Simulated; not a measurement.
# How the conductance of TiC/AlN/NbN changes with thickness, part 5 of 6

Aim: the conductance of TiC/AlN/NbN junctions as the barrier thickens. The lower electrode is TiC rock salt(001), the upper one NbN rock salt(001); the barrier is AlN zinc blende(001) (Al and N faces). In the first transport cell, after relaxation, the nearest pair of electrode and barrier is C–Al at 2.53 Å, at a slant, at the lower face and Nb–N at 2.16 Å, at a slant, at the upper one. All share a net of side 3.087 Å, which strains the lower electrode by +0.8 %, the upper one by -1.2 % and the barrier by -0.8 %, against typed lattice constants near PBE's. The first steps treat the bulk electrodes alone.

PBE DFT, plane waves, PAW files (the session's first sound run).

So far, transmission at the Fermi level (a spin, zone mean): step 5 (transmission over a wide range of energy) 2.8e-5; step 6 (52 atoms, atomic planes in the barrier 4, gap between the …) 0.00390; step 7 (54 atoms, atomic planes in the barrier 6, gap between the …) 3.2e-4. Also channels of the lower lead: step 5 0.347.

## Step 8: Conductance, 56 atoms

Level of this step: PBE DFT, plane waves, PAW files; ballistic transmission by layer matching between semi-infinite leads.

System of this step: TiC/AlN/NbN. The cell holds 56 atoms: 12 C, 12 Ti, 4 Al, 16 N and 12 Nb. Cell: a = 3.087 Å, b = 3.087 Å, c = 74.054 Å, α = 90.0°, β = 90.0°, γ = 90.0°. Regions: left electrode, 24 atoms (12 C and 12 Ti); barrier, 8 atoms (4 Al and 4 N); right electrode, 24 atoms (12 N and 12 Nb). Vacuum lies along c.

Barrier layers are added or taken out in the middle, and the relaxed faces stay.

The input, input.yaml:

```yaml
crystal:
  lattice:
    - [3.087, 0.0, 0.0]
    - [0.0, 3.087, 0.0]
    - [0.0, 0.0, 74.0538464676]
  atoms:
    - { symbol: C, position: [0.5, 0.5, 0.0945258124] }
    - { symbol: Ti, position: [0.0, 0.0, 0.0945258124] }
    - { symbol: C, position: [0.0, 0.0, 0.1236758643] }
    - { symbol: Ti, position: [0.5, 0.5, 0.1236758643] }
    - { symbol: C, position: [0.5, 0.5, 0.1528259161] }
    - { symbol: Ti, position: [0.0, 0.0, 0.1528259161] }
    - { symbol: C, position: [0.0, 0.0, 0.181975968] }
    - { symbol: Ti, position: [0.5, 0.5, 0.181975968] }
    - { symbol: C, position: [0.5, 0.5, 0.2111260199] }
    - { symbol: Ti, position: [0.0, 0.0, 0.2111260199] }
    - { symbol: C, position: [0.0, 0.0, 0.2402760717] }
    - { symbol: Ti, position: [0.5, 0.5, 0.2402760717] }
    - { symbol: C, position: [0.5, 0.5, 0.2694261236] }
    - { symbol: Ti, position: [0.0, 0.0, 0.2694261236] }
    - { symbol: C, position: [0.0, 0.0, 0.2985761754] }
    - { symbol: Ti, position: [0.5, 0.5, 0.2985761754] }
    - { symbol: C, position: [0.5, 0.5, 0.3277262273] }
    - { symbol: Ti, position: [0.0, 0.0, 0.3277262273] }
    - { symbol: C, position: [0.0, 0.0, 0.3568762791] }
    - { symbol: Ti, position: [0.5, 0.5, 0.3568762791] }
    - { symbol: C, position: [0.5, 0.5, 0.386026331] }
    - { symbol: Ti, position: [0.0, 0.0, 0.386026331] }
    - { symbol: C, position: [0.0, 0.0, 0.4175311692] }
    - { symbol: Ti, position: [0.5, 0.5, 0.4139774959] }
    - { symbol: Al, position: [0.5, 0.0, 0.4446851064] }
    - { symbol: "N", position: [0.0, 0.0, 0.4601637271] }
    - { symbol: Al, position: [0.0, 0.5, 0.4751601577] }
    - { symbol: "N", position: [0.5, 0.5, 0.4900815621] }
    - { symbol: Al, position: [0.5, 0.0, 0.5051349553] }
    - { symbol: "N", position: [0.0, 0.0, 0.5200604113] }
    - { symbol: Al, position: [0.0, 0.5, 0.5351405892] }
    - { symbol: "N", position: [0.5, 0.5, 0.5497437435] }
    - { symbol: "N", position: [0.0, 0.5, 0.5779904787] }
    - { symbol: Nb, position: [0.5, 0.0, 0.5701396167] }
    - { symbol: "N", position: [0.5, 0.0, 0.6052371424] }
    - { symbol: Nb, position: [0.0, 0.5, 0.6052371424] }
    - { symbol: "N", position: [0.0, 0.5, 0.6352608469] }
    - { symbol: Nb, position: [0.5, 0.0, 0.6352608469] }
    - { symbol: "N", position: [0.5, 0.0, 0.6652845515] }
    - { symbol: Nb, position: [0.0, 0.5, 0.6652845515] }
    - { symbol: "N", position: [0.0, 0.5, 0.695308256] }
    - { symbol: Nb, position: [0.5, 0.0, 0.695308256] }
    - { symbol: "N", position: [0.5, 0.0, 0.7253319605] }
    - { symbol: Nb, position: [0.0, 0.5, 0.7253319605] }
    - { symbol: "N", position: [0.0, 0.5, 0.755355665] }
    - { symbol: Nb, position: [0.5, 0.0, 0.755355665] }
    - { symbol: "N", position: [0.5, 0.0, 0.7853793695] }
    - { symbol: Nb, position: [0.0, 0.5, 0.7853793695] }
    - { symbol: "N", position: [0.0, 0.5, 0.815403074] }
    - { symbol: Nb, position: [0.5, 0.0, 0.815403074] }
    - { symbol: "N", position: [0.5, 0.0, 0.8454267786] }
    - { symbol: Nb, position: [0.0, 0.5, 0.8454267786] }
    - { symbol: "N", position: [0.0, 0.5, 0.8754504831] }
    - { symbol: Nb, position: [0.5, 0.0, 0.8754504831] }
    - { symbol: "N", position: [0.5, 0.0, 0.9054741876] }
    - { symbol: Nb, position: [0.0, 0.5, 0.9054741876] }
kpoints:
  mp_grid: { grid: [10, 10, 1] }
scf:
  occupations: { method: fermi_dirac, width: 0.1 }
  max_iter: 150
hamiltonian:
  xc: pbe
output:
  transmission:
    kmesh: [26, 26]
    e_range: [-0.26, 0.27]
    de: 0.0375
    leads: [[10, 12], [44, 46]]
```

The run is started by

```
> dft run input.yaml --threads 4 --pin off --max-ram 10240MiB --backend cpu --events-out ev --progress --plain --runs-dir out
```

Numbers of over 12 decimals in the logs are rounded to 6 here.

The program printed:

```text
[...]
Crystal: 56 atoms, lattice volume = 705.701 Å³
Basis set: ecut = 420 eV, 13879 PW (Γ)
Bands: 276, of which v1, the nominal top of the filled ones, is band 220 counted from 1 (219 counted from 0)
Symmetry: 4 space group operations
[...]
k-points: 36 of 100
[...]
channels       : 3.757396e-1 a spin
[...]
slowest decay  : 0.0215 /Å at (0.4615, 0.5000)
[...]
filled         : 10.4 meV over the level at which it is neutral
    channels       : 1.813609e0 a spin
[...]
slowest decay  : 0.0072 /Å at (0.0769, 0.3077)
  junction   : crystal 0 to crystal 1, 18.17 to 54.13 Å
    transmission   : 1.554408e-4 a spin
[...]
resistance     : 7.4522e0 Ω µm² beyond half of each lead's own
[key lines of the parts left out:]
SCF converged after 10 iterations
Free energy (F): -95978.156365 eV
Fermi energy:    12.882624 eV
```

Elapsed: 16 min, on 4 threads of Arm Neoverse V1, shared host; peak memory 7 GiB; 55 min of CPU time.

G = 1.3e11 S/m² (1/G = 7.45 Ω µm²), 0.29 times the step before of this kind. The largest error estimate is 40 %, from the mesh across the current. In the worse lead the potential repeats within 7.2 meV, which the program lets pass, though it still puts 24 % of error on the junction's conductance through them.

## Step 9: Conductance, 58 atoms

System of this step: TiC/AlN/NbN. The cell holds 58 atoms: 12 C, 12 Ti, 5 Al, 17 N and 12 Nb. Cell: a = 3.087 Å, b = 3.087 Å, c = 76.274 Å, α = 90.0°, β = 90.0°, γ = 90.0°. Regions: left electrode, 24 atoms (12 C and 12 Ti); barrier, 10 atoms (5 Al and 5 N); right electrode, 24 atoms (12 N and 12 Nb). Vacuum lies along c.

Barrier layers are added or taken out in the middle, and the relaxed faces stay.

The input, input.yaml:

```yaml
crystal:
  lattice:
    - [3.087, 0.0, 0.0]
    - [0.0, 3.087, 0.0]
    - [0.0, 0.0, 76.2738955648]
  atoms:
    - { symbol: C, position: [0.5, 0.5, 0.091774518] }
    - { symbol: Ti, position: [0.0, 0.0, 0.091774518] }
    - { symbol: C, position: [0.0, 0.0, 0.1200761204] }
    - { symbol: Ti, position: [0.5, 0.5, 0.1200761204] }
    - { symbol: C, position: [0.5, 0.5, 0.1483777228] }
    - { symbol: Ti, position: [0.0, 0.0, 0.1483777228] }
    - { symbol: C, position: [0.0, 0.0, 0.1766793251] }
    - { symbol: Ti, position: [0.5, 0.5, 0.1766793251] }
    - { symbol: C, position: [0.5, 0.5, 0.2049809275] }
    - { symbol: Ti, position: [0.0, 0.0, 0.2049809275] }
    - { symbol: C, position: [0.0, 0.0, 0.2332825299] }
    - { symbol: Ti, position: [0.5, 0.5, 0.2332825299] }
    - { symbol: C, position: [0.5, 0.5, 0.2615841323] }
    - { symbol: Ti, position: [0.0, 0.0, 0.2615841323] }
    - { symbol: C, position: [0.0, 0.0, 0.2898857347] }
    - { symbol: Ti, position: [0.5, 0.5, 0.2898857347] }
    - { symbol: C, position: [0.5, 0.5, 0.3181873371] }
    - { symbol: Ti, position: [0.0, 0.0, 0.3181873371] }
    - { symbol: C, position: [0.0, 0.0, 0.3464889395] }
    - { symbol: Ti, position: [0.5, 0.5, 0.3464889395] }
    - { symbol: C, position: [0.5, 0.5, 0.3747905419] }
    - { symbol: Ti, position: [0.0, 0.0, 0.3747905419] }
    - { symbol: C, position: [0.0, 0.0, 0.4053783915] }
    - { symbol: Ti, position: [0.5, 0.5, 0.4019281524] }
    - { symbol: Al, position: [0.5, 0.0, 0.4317419788] }
    - { symbol: "N", position: [0.0, 0.0, 0.4467700744] }
    - { symbol: Al, position: [0.0, 0.5, 0.4613300148] }
    - { symbol: "N", position: [0.5, 0.5, 0.4758171126] }
    - { symbol: Al, position: [0.5, 0.0, 0.4904323576] }
    - { symbol: "N", position: [0.0, 0.0, 0.5049233892] }
    - { symbol: Al, position: [0.0, 0.5, 0.5195386341] }
    - { symbol: "N", position: [0.5, 0.5, 0.5340296657] }
    - { symbol: Al, position: [0.5, 0.0, 0.5486709158] }
    - { symbol: "N", position: [0.0, 0.0, 0.5628490266] }
    - { symbol: "N", position: [0.5, 0.0, 0.5902736045] }
    - { symbol: Nb, position: [0.0, 0.5, 0.5826512519] }
    - { symbol: "N", position: [0.0, 0.5, 0.6167272193] }
    - { symbol: Nb, position: [0.5, 0.0, 0.6167272193] }
    - { symbol: "N", position: [0.5, 0.0, 0.6458770456] }
    - { symbol: Nb, position: [0.0, 0.5, 0.6458770456] }
    - { symbol: "N", position: [0.0, 0.5, 0.6750268719] }
    - { symbol: Nb, position: [0.5, 0.0, 0.6750268719] }
    - { symbol: "N", position: [0.5, 0.0, 0.7041766981] }
    - { symbol: Nb, position: [0.0, 0.5, 0.7041766981] }
    - { symbol: "N", position: [0.0, 0.5, 0.7333265244] }
    - { symbol: Nb, position: [0.5, 0.0, 0.7333265244] }
    - { symbol: "N", position: [0.5, 0.0, 0.7624763507] }
    - { symbol: Nb, position: [0.0, 0.5, 0.7624763507] }
    - { symbol: "N", position: [0.0, 0.5, 0.7916261769] }
    - { symbol: Nb, position: [0.5, 0.0, 0.7916261769] }
    - { symbol: "N", position: [0.5, 0.0, 0.8207760032] }
    - { symbol: Nb, position: [0.0, 0.5, 0.8207760032] }
    - { symbol: "N", position: [0.0, 0.5, 0.8499258295] }
    - { symbol: Nb, position: [0.5, 0.0, 0.8499258295] }
    - { symbol: "N", position: [0.5, 0.0, 0.8790756558] }
    - { symbol: Nb, position: [0.0, 0.5, 0.8790756558] }
    - { symbol: "N", position: [0.0, 0.5, 0.908225482] }
    - { symbol: Nb, position: [0.5, 0.0, 0.908225482] }
kpoints:
  mp_grid: { grid: [10, 10, 1] }
scf:
  occupations: { method: fermi_dirac, width: 0.1 }
  max_iter: 150
hamiltonian:
  xc: pbe
output:
  transmission:
    kmesh: [26, 26]
    e_range: [-0.26, 0.27]
    de: 0.0375
    leads: [[10, 12], [46, 48]]
```

The program printed:

```text
Engine: dft, aarch64-unknown-linux-gnu
Pseudopotentials: kind: paw
Pseudopotential: C, paw, valence charge 4, recommended cutoff 420 eV (normal), C.paw
Pseudopotential: Ti, paw, valence charge 12, recommended cutoff 420 eV (normal), Ti.paw
Pseudopotential: Al, paw, valence charge 3, recommended cutoff 420 eV (normal), Al.paw
Pseudopotential: N, paw, valence charge 5, recommended cutoff 420 eV (normal), N.paw
Pseudopotential: Nb, paw, valence charge 13, recommended cutoff 420 eV (normal), Nb.paw
Functional definition: PBE
  parameter kappa = 0.804
  parameter beta = 0.066725
  exchange = pbe_x(kappa = kappa, mu = beta*pi^2/3)
  correlation = pbe_c(beta = beta)
Crystal: 58 atoms, lattice volume = 726.857 Å³
Basis set: ecut = 420 eV, 14295 PW (Γ)
Bands: 282, of which v1, the nominal top of the filled ones, is band 224 counted from 1 (223 counted from 0)
Symmetry: 4 space group operations
Space group: Pmm2 (ITA 25), of the structure as read, at distance tolerance 9.0e-5 Å
k-points: 36 of 100
Non-local potential: C, projectors of the file, l = 0: 2, l = 1: 2, l = 2: 1
Non-local potential: Ti, projectors of the file, l = 0: 3, l = 1: 2, l = 2: 3, l = 3: 1
Non-local potential: Al, projectors of the file, l = 0: 2, l = 1: 2, l = 2: 1
Non-local potential: N, projectors of the file, l = 0: 2, l = 1: 2, l = 2: 1
Non-local potential: Nb, projectors of the file, l = 0: 3, l = 1: 2, l = 2: 2, l = 3: 1
PAW form: soft (Blöchl's): semilocal exchange-correlation on the pseudo side does not see the compensation charge
PAW one-centre angular grid: C, 110 points (default); XC on 64 Gauss nodes
PAW one-centre angular grid: Ti, 590 points (default); XC on 64 Gauss nodes
PAW one-centre angular grid: Al, 110 points (default); XC on 64 Gauss nodes
PAW one-centre angular grid: N, 110 points (default); XC on 64 Gauss nodes
PAW one-centre angular grid: Nb, 590 points (default); XC on 64 Gauss nodes
Initial density: superposition of atomic densities (neutral atoms: chi_scale 0, normalization atom), corrected by the library's trained network
Initial wavefunctions: pseudopotential atomic-orbital guess
Functional: x = pbe(κ = 0.804, μ = 0.219515), c = pbe(β = 0.066725)
SCF iter   1: F=—  HF=-96902.570732 eV  |F-HF|=—  |Δ(HF+E_count)|=         —  Δρ=6.86e-3  dr2=8.37e1  ethr=1.77e-3  ⟨swp⟩=7.8  Hψ=46394  notcnv=0  defer=7
preconditioner: auto → LDOS  [metal: Δε(μ)=0.005 eV  Ē_g=8.012 eV  σ=0.100 eV  W_gap=0.01  n_scr=200 (ndim 8)  ℏωp=22.0 eV  f_vac=0.143  D(μ)=16.89/eV (n_scr^D=76)  β→1.0]
SCF iter   2: F=—  HF=-96902.377948 eV  |F-HF|=—  |Δ(HF+E_count)|=   1.93e-1  Δρ=2.86e-3  dr2=3.57e-1  ethr=1.77e-3  ⟨swp⟩=3.0  Hψ=12802  notcnv=0  defer=47
SCF iter   3: F=—  HF=-96902.390752 eV  |F-HF|=—  |Δ(HF+E_count)|=   1.28e-2  Δρ=3.57e-3  dr2=1.54e-1  ethr=7.98e-5  ⟨swp⟩=2.9  Hψ=18059  notcnv=0  defer=68
SCF iter   4: F=—  HF=-96902.363911 eV  |F-HF|=—  |Δ(HF+E_count)|=   2.68e-2  Δρ=4.31e-4  dr2=3.67e-3  ethr=3.43e-5  ⟨swp⟩=2.5  Hψ=17208  notcnv=0  defer=38
SCF iter   5: F=—  HF=-96902.363794 eV  |F-HF|=—  |Δ(HF+E_count)|=   1.18e-4  Δρ=3.28e-4  dr2=1.52e-3  ethr=8.20e-7  ⟨swp⟩=3.1  Hψ=20369  notcnv=0  defer=24
SCF iter   6: F=—  HF=-96902.363611 eV  |F-HF|=—  |Δ(HF+E_count)|=   1.83e-4  Δρ=8.37e-5  dr2=1.49e-4  ethr=3.40e-7  ⟨swp⟩=2.2  Hψ=14253  notcnv=0  defer=24
SCF iter   7: F=—  HF=-96902.363623 eV  |F-HF|=—  |Δ(HF+E_count)|=   1.24e-5  Δρ=3.38e-5  dr2=2.06e-5  ethr=3.32e-8  ⟨swp⟩=2.1  Hψ=14629  notcnv=0  defer=24
SCF iter   8: F=—  HF=-96902.364611 eV  |F-HF|=—  |Δ(HF+E_count)|=   9.88e-4  Δρ=1.58e-5  dr2=5.02e-6  ethr=4.59e-9  ⟨swp⟩=2.4  Hψ=14681  notcnv=0  defer=25
SCF iter   9: F=—  HF=-96902.364612 eV  |F-HF|=—  |Δ(HF+E_count)|=   4.90e-7  Δρ=7.51e-6  dr2=7.70e-7  ethr=1.12e-9  ⟨swp⟩=2.5  Hψ=14821  notcnv=0  defer=25
```

Run time: 11 min. Hardware: 4 threads; peak memory 7.3 GiB.

Residual by cycle:

cycle, log10 residual and a bar from the least value:
```
        1        1.9 ##############################
        2       -0.4 #####################
        3       -0.8 ####################
        4       -2.4 ##############
        5       -2.8 ############
        6       -3.8 #########
        7       -4.7 #####
        8       -5.3 ###
        9       -6.1
```

The run was cut off at its time limit.

After 9 cycles the residual stands at 7.7e-7.

(Continued in part 6 of 6.)

[Logs are printed without paths, hosts, clocks, repeated set-up lines and the standing remarks that a program may print on its own settings, such as how far it seeks lower states.]

[Hosts, paths, dates, database ids (printed as entryN), source tags and the programs' standing remarks are cut or masked in the printed files.]
